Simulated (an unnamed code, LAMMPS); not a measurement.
# Liquid K(F,Br) at 1100 K (94 atoms): cost and accuracy of settings, part 3 of 3

One fixed geometry of liquid K(F,Br) at 1100 K (94 atoms) is solved on a ladder of settings. A setting counts as converged where the r.m.s. difference of forces stays under 1 % of the r.m.s. force.

unnamed code; Kohn-Sham DFT, PBE, PAW (set soft_2), plane waves.

The cell: 47 K, 18 F and 29 Br. The network of bonds at the start is that of the classical potential that made the cell. The ion parameters were fitted for water, not for melts. Sampling is at Γ alone, for a cell whose shortest periodic width is 15 Å.

So far. Step 8 (Cutoff 200 eV): Forces differ from the reference by 48 meV/Å r.m.s., 16 % of their size, far over a tolerance of 1 %; the energy by +2773 meV/atom and the gap by +0.0071 eV. The setting is coarser than the default on purpose. Step 9 (Functional LDA): Forces differ from the reference by 87 meV/Å r.m.s., 29 % of their size; the pressure by -1.7 GPa and the gap by -0.25 eV.

### 10. Another setting: hamiltonian.dispersion = "d4"

Changed here: hamiltonian.dispersion = "d4".

This step: Kohn-Sham DFT, PBE+D4, PAW (set soft_2), plane waves (unnamed code).

Contents of input.yaml:

```yaml
crystal:
  lattice:
    - [15.4877, 0.0, 0.0]
    - [0.0, 15.4877, 0.0]
    - [0.0, 0.0, 15.4877]
  atoms:
    [... the 94 atom lines of step 3 ...]
kpoints:
  mp_grid: { grid: [1, 1, 1] }
hamiltonian:
  xc: pbe
  dispersion: d4
scf:
  occupations: { method: fixed }
output:
  forces: true
  stress: true
  populations: true
  dos:
    method: { smearing: { sigma: 0.1 } }
    de: 0.1
    projected: { site_lists: { Br: [Br], F: [F], K: [K] } }
  eigenvalues: true
```

Started as:

```sh
> dft run input.yaml --threads 8 --pin off --max-ram 15872MiB --backend cpu --events-out ev --progress --plain --runs-dir out
```

Numbers of over 12 decimals in the logs are rounded to 6 here.

What it wrote:

```text
[...]
Crystal: 94 atoms, lattice volume = 3715.017 Å³
Basis set: ecut = 420 eV, 72599 PW (Γ), exchange–correlation on 216×216×216 points (8 copies of the dense FFT grid, shifted against one another)
Bands: 470, of which v1, the nominal top of the filled ones, is band 376 counted from 1 (375 counted from 0)
Symmetry: 1 space group operations
[...]
k-points: 1
[...]
SCF iter   1: F=—  HF=-167676.437508 eV  |F-HF|=—  |Δ(HF+E_count)|=         —  Δρ=1.01e-3  dr2=1.44e-1  ethr=1.77e-3  ⟨swp⟩=5.0  Hψ=1480  notcnv=0  defer=92
[...]
SCF iter   9: F=—  HF=-167676.406040 eV  |F-HF|=—  |Δ(HF+E_count)|=   4.86e-7  Δρ=2.37e-6  dr2=1.40e-7  ethr=1.33e-11  ⟨swp⟩=20.0  Hψ=3457  notcnv=0
SCF iter  10: F=-167676.406040 eV  HF=-167676.406040 eV  |F-HF|=5.18e-9  |Δ(HF+E_count)|=   1.43e-8  Δρ=4.12e-7  dr2=5.96e-9  ethr=1.33e-11  ⟨swp⟩=4.0  Hψ=1302  notcnv=0
WARN: dispersion: an atom stands within reach of a switch of its C6 between two reference coordination numbers of its element: through that C6 alone, e_disp changes by 0.025 eV or more while the distances to its neighbours run over a stretch of 0.05 Å that contains this geometry (sites counted from 0 in the run's list of atoms or, [...]
SCF 1 converged in 10 iterations: F = -167676.406040 eV  dr2 = 5.96e-9
[...]
SCF converged after 10 iterations
Free energy (F): -167676.406040 eV
[...]
Internal energy: -167676.406040 eV  (E = F + TS)
E sigma→0 (E₀):  -167676.406040 eV
Fermi energy:    0.737336 eV
[...]
Σ components = -167676.406040   (vs F -167676.406040, Δ=0.00e0)
--- Forces (eV/Å), atoms counted from 1 ---
  atom   1  K      0.38926455     0.14016219    -0.22096865
  atom   2  K     -0.04333240    -0.11759129    -0.27205429
  atom   3  K      0.28605508     0.19685895    -0.28467630
  atom   4  K      0.26285409    -0.30965924    -0.72304775
[...]
atom  94  Br     0.23302645     0.22384928    -0.33831354
  max |Σ_I F_I| component: 2.15e-5 eV/Å
--- Stress (GPa, compression-positive) ---
       -0.618649      -0.068165       0.082412
       -0.068165      -0.454455       0.265806
        0.082412       0.265806      -0.753756
  P = ⅓ Tr σ = -0.6090 GPa (-6.090 kbar)
--- Band table (eV) ---
[...]
--- Löwdin populations: 94 sites ---
  site symbol       q [e]
     0      K      8.2151
     1      K      8.2390
     2      K      8.1842
[...]
93     Br      7.6853
  spilling = 0.004314 (of n_electrons = 752.000000)
```

It took 73 s on 8 threads of Arm Neoverse N1, shared host; peak memory 4.7 GiB.

The program notes that the dispersion model switches parameters near this geometry.

Forces differ from the reference by 57 meV/Å r.m.s., 19 % of their size; the pressure by -0.17 GPa. The program warns that the dispersion model switches parameters near this geometry, so part of the change in forces and pressure may be an artefact.

### 11. Cost against change

Differences are against the plane-wave reference (Kohn-Sham DFT, PBE, PAW (set soft_2), plane waves), whose r.m.s. force component is 0.298 eV/Å. Energies are set beside the reference only for runs with its functional, potentials and electron count. The program adds a Pulay correction for the finite basis to its stress, so pressure follows the cutoff otherwise than in a code without one. Times are for 8 threads of Arm Neoverse N1, shared host. The reference's time includes grids, which some other runs skip.

```
                            run  Δ force, r.m.s. (meV/Å)  share of r.m.s. force (%)  Δ energy (meV/atom)  Δ pressure (GPa)  Δ gap (eV)  cycles     time  host memory (GiB)
                      reference                        -                          -                    -                 -           -      10     82 s                4.7
          r2SCAN+rVV10 (500 eV)                     30.3                       10.2                    -            -0.816       0.429      10  6.3 min                 12
               spin polarised §                    0.006                      0.002                    0                 0           0      19  1.8 min                5.5
       support functions medium                    0.285                     0.0959                -1.66            0.0012     -0.0011      21    7 min                8.1
                  cutoff 500 eV                    0.084                     0.0282                -1.07            4.0e-4      1.0e-4      10     91 s                6.0
                  cutoff 200 eV                     48.0                       16.1                 2773            0.0105      0.0071      11     29 s                1.8
                 functional LDA                     86.6                       29.1                    -             -1.67      -0.250      10     66 s                4.3
hamiltonian.dispersion = "d4" ‡                     57.5                       19.3                    -            -0.169           0      10     73 s                4.7
```

‡ The program warns that the dispersion model switches parameters near this geometry, so part of these differences may be an artefact. § No starting moments were typed, so this run doesn't test for magnetism.

### 12. The reference in detail

The comparisons rest on this run, so its electronic structure is set out here.

Length of the force by element:

```
element  coordination  atoms  mean length of the force (eV/Å)  spread  least   most
     Br           all     29                            0.417   0.170  0.174  0.939
      F           all     18                            0.480   0.172  0.218  0.845
      K           all     47                            0.500   0.239  0.106   1.27
```

Intrinsic-atomic-orbital charges by element:

```csv
element,coordination,atoms,mean charge (e),spread,least,most
Br,all,29,-0.748,0.0147,-0.792,-0.707
F,all,18,-0.880,0.0064,-0.891,-0.868
K,all,47,0.798,0.0245,0.745,0.875
```

Density of states as counts of states in windows of 1 eV (from the Fermi level), total and the larger projections:

| from (eV) | to (eV) | total | Br p | F p | K s | Br s | K p |
| --- | --- | --- | --- | --- | --- | --- | --- |
| -18 | -15 | 0.0 | 0.0 | 0.0 | 0.0 | 0.0 | 0.0 |
| -15 | -14 | 2.0 | 0.0 | 0.0 | 0.1 | 1.7 | 0.2 |
| -14 | -13 | 106.9 | 0.2 | 0.1 | 2.0 | 28.0 | 76.5 |
| -13 | -12 | 195.0 | 0.5 | 0.3 | 1.1 | 22.9 | 170.1 |
| -12 | -11 | 36.1 | 0.1 | 0.1 | 0.1 | 2.4 | 33.3 |
| -11 | -4 | 0.0 | 0.0 | 0.0 | 0.0 | 0.0 | 0.0 |
| -4 | -3 | 6.0 | 0.1 | 5.7 | 0.1 | 0.0 | 0.0 |
| -3 | -2 | 47.8 | 14.3 | 31.3 | 1.3 | 0.0 | 0.3 |
| -2 | -1 | 160.6 | 105.3 | 48.9 | 3.8 | 0.1 | 0.7 |
| -1 | 0 | 66.2 | 45.8 | 18.7 | 0.8 | 0.0 | 0.2 |
| 0 | 1 | 1.3 | 1.3 | 0.0 | 0.0 | 0.0 | 0.0 |
| 1 | 2 | 0.0 | 0.0 | 0.0 | 0.0 | 0.0 | 0.0 |
| 2 | 3 | 2.0 | 0.0 | 0.0 | 1.6 | 0.2 | 0.0 |
| 3 | 4 | 13.8 | 0.8 | 0.2 | 10.3 | 0.7 | 0.1 |
| 4 | 5 | 34.6 | 1.5 | 0.4 | 21.4 | 0.9 | 0.2 |

The curve was stored every 0.10 eV, coarse against its broadening of 0.08 eV, so these counts are rough.

With fixed occupations the program's Fermi level is the highest filled level; weight inside the gap is the broadening of levels at its edges.

Between -26 and -18 eV lie 36 more states.

The stored curve holds about 658 of the 752 electrons; the rest, give or take the few that broadening carries across the Fermi level, lie in deeper levels below its range.

The levels nearest the highest filled one (over half full), pooled over k-points and spins:

```
level less the highest filled one (eV)  occupation
                                -0.499           2
                                -0.481           2
                                -0.417           2
                                -0.398           2
                                -0.326           2
                                     0           2
                                  2.63           0
                                  3.18           0
                                  3.49           0
                                  3.63           0
                                  3.69           0
                                  3.77           0
```

Valence density in the ac plane at fractional y = 0.129, with atoms of K and F and Br within 0.2 Å of it. It is the smooth field of the valence electrons, not physical close to the nuclei.

Ten steps, logarithmic in the rise over the least value, from '0' (0 e/Å³) to '9' (10 e/Å³), each cell a mean:
```
77631000146776310111100000000000000000000247
44211111247776310000000000000000000000000023
00012454323443100000000000000000000000000000
00012455310000000000000000000000000000000000
00001122100000000000000000000011222110000000
00123210000000000000000000000124454421000000
02466641000000111001111000000245434531000000
02466641000000111101222100000134555421000000
01123210000000000000111110000012232210000000
11110000000000000000136753100000000001232100
00000000000000000000259985200000000024676420
00000000000000000000135653100000000025776520
11000000011110000000001110000000000012343211
22100000134431000000000000000000000000000012
22100000135532001233210000000000000000000011
00000110012210013688521000000000000000000000
00013332100000013798620000012222100000000000
21123432100000001233210000124444310000112332
42111111111100000000000000134554310001235555
42100001356421000000000000112332210001245445
31000012699841000011000000000110000000124444
10000001467531001222210000000000000000011221
43210000111100012333321110000000000000000013
77630000012332111232211000000000000000000246
```
Columns run along a (15.5 Å), rows up along c (15.5 Å). Atoms in or near the plane, at fractional coordinates: K at (0.26, 0.95), K at (0.01, 0.99), F at (0.42, 0.33), F at (0.23, 0.14), F at (0.53, 0.56), Br at (0.75, 0.72), Br at (0.95, 0.19).

Electrostatic potential energy in the ac plane at fractional y = 0.129, with atoms of K and F and Br within 0.2 Å of it. With pseudopotentials it is smooth inside the atoms' cores, unlike the true potential.

Values in eV, 13 rows by 16 columns, each cell a mean:
```
-22   0   4 -15 -34  -3   6   6   5   5   5   5   5   5   3 -11
  3   6  -1   1  -6   3   6   6   6   6   6   6   5   5   4   3
  4   4   5   6   5   6   6   5   5   5   6   3   1   5   5   4
 -1 -23  -6   4   6   6   4   1   1   4   5 -25 -33   2   5   4
  3  -8   0   5   6   6   5   2   3   5   6  -1  -4   4   4   4
  6   6   5   5   5   4   5   4 -27   3   6   6   4  -5 -18   0
  5   6   6   6   5   3   3   5   1   6   6   5   4  -7 -21  -1
  3   4   6   5   4   6   5   5   4   4   5   6   5   4   3   4
  3   0   1   6   6   7 -18  -8   4   4   5   6   6   5   4   5
  3  -3  -4   4   4   4   0   4   5   5  -9  -7   6   5   2  -5
 -1   4   5  -5   3   4   4   5   5   5  -1   0   6   6 -17 -36
  4   5   6 -16  -1   6   4   4   4   4   5   5   5   6   4  -1
-21   0   5   3   0   4   2   3   3   3   4   5   5   5   4 -10
```
Columns run along a (15.5 Å; values clipped at the 3rd and 97th percentile), rows up along c (15.5 Å). Atoms in or near the plane, at fractional coordinates: K at (0.26, 0.95), K at (0.01, 0.99), F at (0.42, 0.33), F at (0.23, 0.14), F at (0.53, 0.56), Br at (0.75, 0.72), Br at (0.95, 0.19).

Mean intrinsic-atomic-orbital charges: Br -0.75, F -0.88, K +0.80 e. The largest share in the top eV of filled states is Br p (70 % of the projected weight), and in the lowest eV of empty states K s (85 % of the projected weight).

### 13. Structure statistics

Bonds and neighbours are counted at the geometry of the runs.

Density 2.01 g/cm³, 39.52 Å³ an atom.

g(r), total and by pair (bins of 0.2 Å):

```csv
r (Å),total,K-K,K-Br,K-F,Br-Br,Br-F,F-F
2.30,0.06,0.00,0.00,0.32,0.00,0.00,0.00
2.50,0.85,0.00,0.00,4.45,0.00,0.00,0.00
2.70,0.87,0.00,0.00,4.54,0.00,0.00,0.00
2.90,1.23,0.00,0.75,5.22,0.00,0.00,0.00
3.10,1.73,0.00,4.02,2.21,0.00,0.00,1.93
3.30,1.57,0.36,4.50,0.33,0.00,0.00,0.85
3.50,1.20,0.75,2.14,1.15,0.00,0.23,2.92
3.70,1.06,1.27,1.44,0.25,0.76,1.27,0.68
3.90,0.81,1.92,0.35,0.12,0.70,0.74,1.16
4.10,0.93,1.52,0.58,0.53,0.81,0.84,2.70
4.30,1.34,1.67,0.53,0.38,2.49,2.77,3.48
4.50,0.94,0.86,0.49,0.43,1.39,2.36,2.27
4.70,0.84,1.14,0.44,0.79,0.96,1.04,1.64
4.90,0.89,1.56,0.41,0.59,1.17,0.94,1.14
5.10,0.90,1.29,0.58,0.53,1.37,1.20,0.70
5.30,1.12,1.23,0.66,1.13,1.39,1.81,1.30
5.50,0.85,0.89,0.64,0.81,1.27,0.84,1.52
5.70,1.04,1.19,0.73,1.02,1.64,1.23,0.56
5.90,1.09,0.96,0.91,1.55,1.01,1.22,0.78
6.10,1.05,0.75,1.25,1.59,1.03,0.61,0.00
6.30,0.99,0.84,1.36,0.97,1.33,0.35,0.23
6.50,1.06,1.04,1.23,1.23,0.91,0.60,0.65
6.70,0.94,0.66,1.21,1.24,0.70,0.63,0.81
6.90,0.98,0.93,1.34,1.14,0.22,0.53,0.95
7.10,0.97,0.77,1.18,1.32,1.04,0.51,0.18
7.30,1.04,0.98,1.20,1.08,0.59,1.01,1.02
7.50,1.06,0.97,1.06,1.21,1.00,0.91,1.61
```

Bonds by pair of elements; cutoffs follow the first minimum of g(r), held within bounds set by covalent radii, and pairs that aren't listed don't count as bonded:

```
pair A-B  cutoff (Å)  bonds  mean length (Å)  spread (Å)  shortest (Å)  B about A  A about B
    K-Br        3.93    132             3.33       0.224          2.90       2.81       4.55
     K-F        3.33     75             2.80        0.22          2.35       1.60       4.17
```

The cutoff for K-F falls short of the minimum of g(r), so counts run low and odd coordinations can be artefacts.

How many atoms have how many bonded neighbours:

```
element  mean  2  3   4   5  6  7
     Br  4.55  1  1  13  10  3  1
      F  4.17  0  2  11   5  0  0
      K  4.40  0  5  23  14  5  0
```

Bond angles (no mean is given where the spread exceeds 20°):

```csv
angle,count,mean (°),spread (°)
K-Br-K,248,-,-
Br-K-F,174,-,-
Br-K-Br,143,-,-
K-F-K,122,-,-
F-K-F,51,-,-
```

Bond length by coordination (bonds to H left out):

```
element  coordination  atoms  mean bond length (Å)
     Br             2      1                  3.41
     Br             3      1                  3.11
     Br             4     13                  3.34
     Br             5     10                  3.30
     Br             6      3                  3.44
     Br             7      1                  3.31
      F             3      2                  2.64
      F             4     11                  2.80
      F             5      5                  2.83
      K             3      5                  3.08
      K             4     23                  3.12
      K             5     14                  3.17
      K             6      5                  3.17
```

Local excerpt of 16 atoms (numbers count through the whole input) about K5, which bears the longest force; x, y, z are measured from there.

| atom | x | y | z | distance (Å) | bonds | intrinsic-atomic-orbital charge (e) | Fx | Fy | Fz (eV/Å) |
| --- | --- | --- | --- | --- | --- | --- | --- | --- | --- |
| K5 | 0.00 | 0.00 | 0.00 | 0.00 | 5 | 0.79 | 0.33 | -1.19 | -0.29 |
| Br72 | -2.25 | 1.83 | -0.23 | 2.90 | 7 | -0.71 | -0.67 | 0.66 | 0.04 |
| F58 | -1.62 | -1.31 | -2.04 | 2.91 | 4 | -0.88 | 0.08 | 0.21 | 0.47 |
| Br86 | 1.24 | 1.61 | 2.23 | 3.01 | 5 | -0.73 | -0.05 | 0.26 | 0.14 |
| F64 | -1.82 | -1.88 | 1.59 | 3.06 | 4 | -0.88 | -0.13 | 0.22 | 0.16 |
| F48 | 1.68 | -2.44 | 1.39 | 3.27 | 4 | -0.87 | -0.41 | 0.09 | -0.01 |
| K29 | -1.26 | -3.56 | -0.34 | 3.79 | 4 | 0.82 | 0.04 | 0.05 | 0.21 |
| Br66 | 1.84 | 1.43 | -3.17 | 3.93 | 4 | -0.75 | -0.29 | -0.13 | 0.29 |
| K35 | -3.95 | -0.95 | 0.42 | 4.08 | 4 | 0.83 | 0.13 | -0.43 | -0.22 |
| K33 | 0.51 | -0.95 | 3.93 | 4.08 | 4 | 0.81 | -0.17 | -0.40 | -0.12 |
| K12 | 0.08 | 3.94 | -1.99 | 4.41 | 5 | 0.81 | -0.33 | 0.20 | -0.26 |
| K15 | -1.07 | 3.87 | 2.13 | 4.55 | 4 | 0.82 | -0.02 | 0.42 | -0.25 |
| K11 | -0.68 | -1.60 | -4.31 | 4.64 | 3 | 0.80 | -0.20 | -0.07 | 0.42 |
| K25 | 3.70 | -2.97 | -0.32 | 4.75 | 4 | 0.83 | -0.31 | 0.03 | 0.98 |
| K36 | -3.82 | 0.62 | -2.83 | 4.79 | 5 | 0.81 | 0.24 | -0.39 | -0.11 |
| K18 | 2.83 | 3.87 | 0.89 | 4.88 | 5 | 0.79 | 0.11 | 0.40 | 0.16 |

The column of bonds counts only the pairs K-Br within 3.93 Å, K-F within 3.33 Å; other neighbours, such as metal atoms beside each other in a compound, aren't counted, and periodic images can show an atom twice.

### 14. Summary of results

```json
{
  "free energy per atom": "-1783.7111 eV/atom",
  "pressure": "-0.4399 GPa",
  "r.m.s. force component": "0.2977 eV/Å",
  "gap (highest filled to lowest empty level)": "2.627 eV",
  "wall time of the 8 DFT runs": "21 min"
}
```

Tightening the reference moves its forces by 0.028 % with a cutoff of 500 eV, within the tolerance. No finished run tests a denser k-mesh on its own, so convergence there is open. Of the other numerical variants, support functions medium (0.096 %) stays within 1 % of the reference; cutoff 200 eV (16 %) lies over 1 %. Hamiltonian.dispersion = "d4" (19 %) is in doubt, since the dispersion model switches parameters near this geometry. Among the changes of functional, dispersion, potentials or spin set against this reference that can be judged, functional LDA moves the forces most, by 87 meV/Å r.m.s. (29 %). Left aside here: spin polarised (0.006 meV/Å) and hamiltonian.dispersion = "d4" (57 meV/Å). At 94 atoms the run with support functions medium takes roughly 5.2 times the time of plane waves (whose run also made extra analyses, so the like-for-like ratio is larger), in 21 SCF cycles against 10. In energy the support functions at preset levels lie below plane waves at 420 eV. Their grid holds more waves than that cutoff, so part of the difference is likely the reference's own basis error.

Filled and empty levels are parted by 2.63 eV (at Γ alone); a semilocal functional tends to put such gaps too low. In a disordered cell it changes from sample to sample and from frame to frame.

Caveats: The force components of 0.30 eV/Å r.m.s. reflect the temperature of the frame as well as the gap between the generating potential and DFT. The pressure of a single frame lacks the kinetic term.

[Logs are printed without paths, hosts, clocks, repeated set-up lines and the standing remarks that a program may print on its own settings, such as how far it seeks lower states.]

[Hosts, paths, dates, database ids (printed as entryN), source tags and the programs' standing remarks are cut or masked in the printed files.]
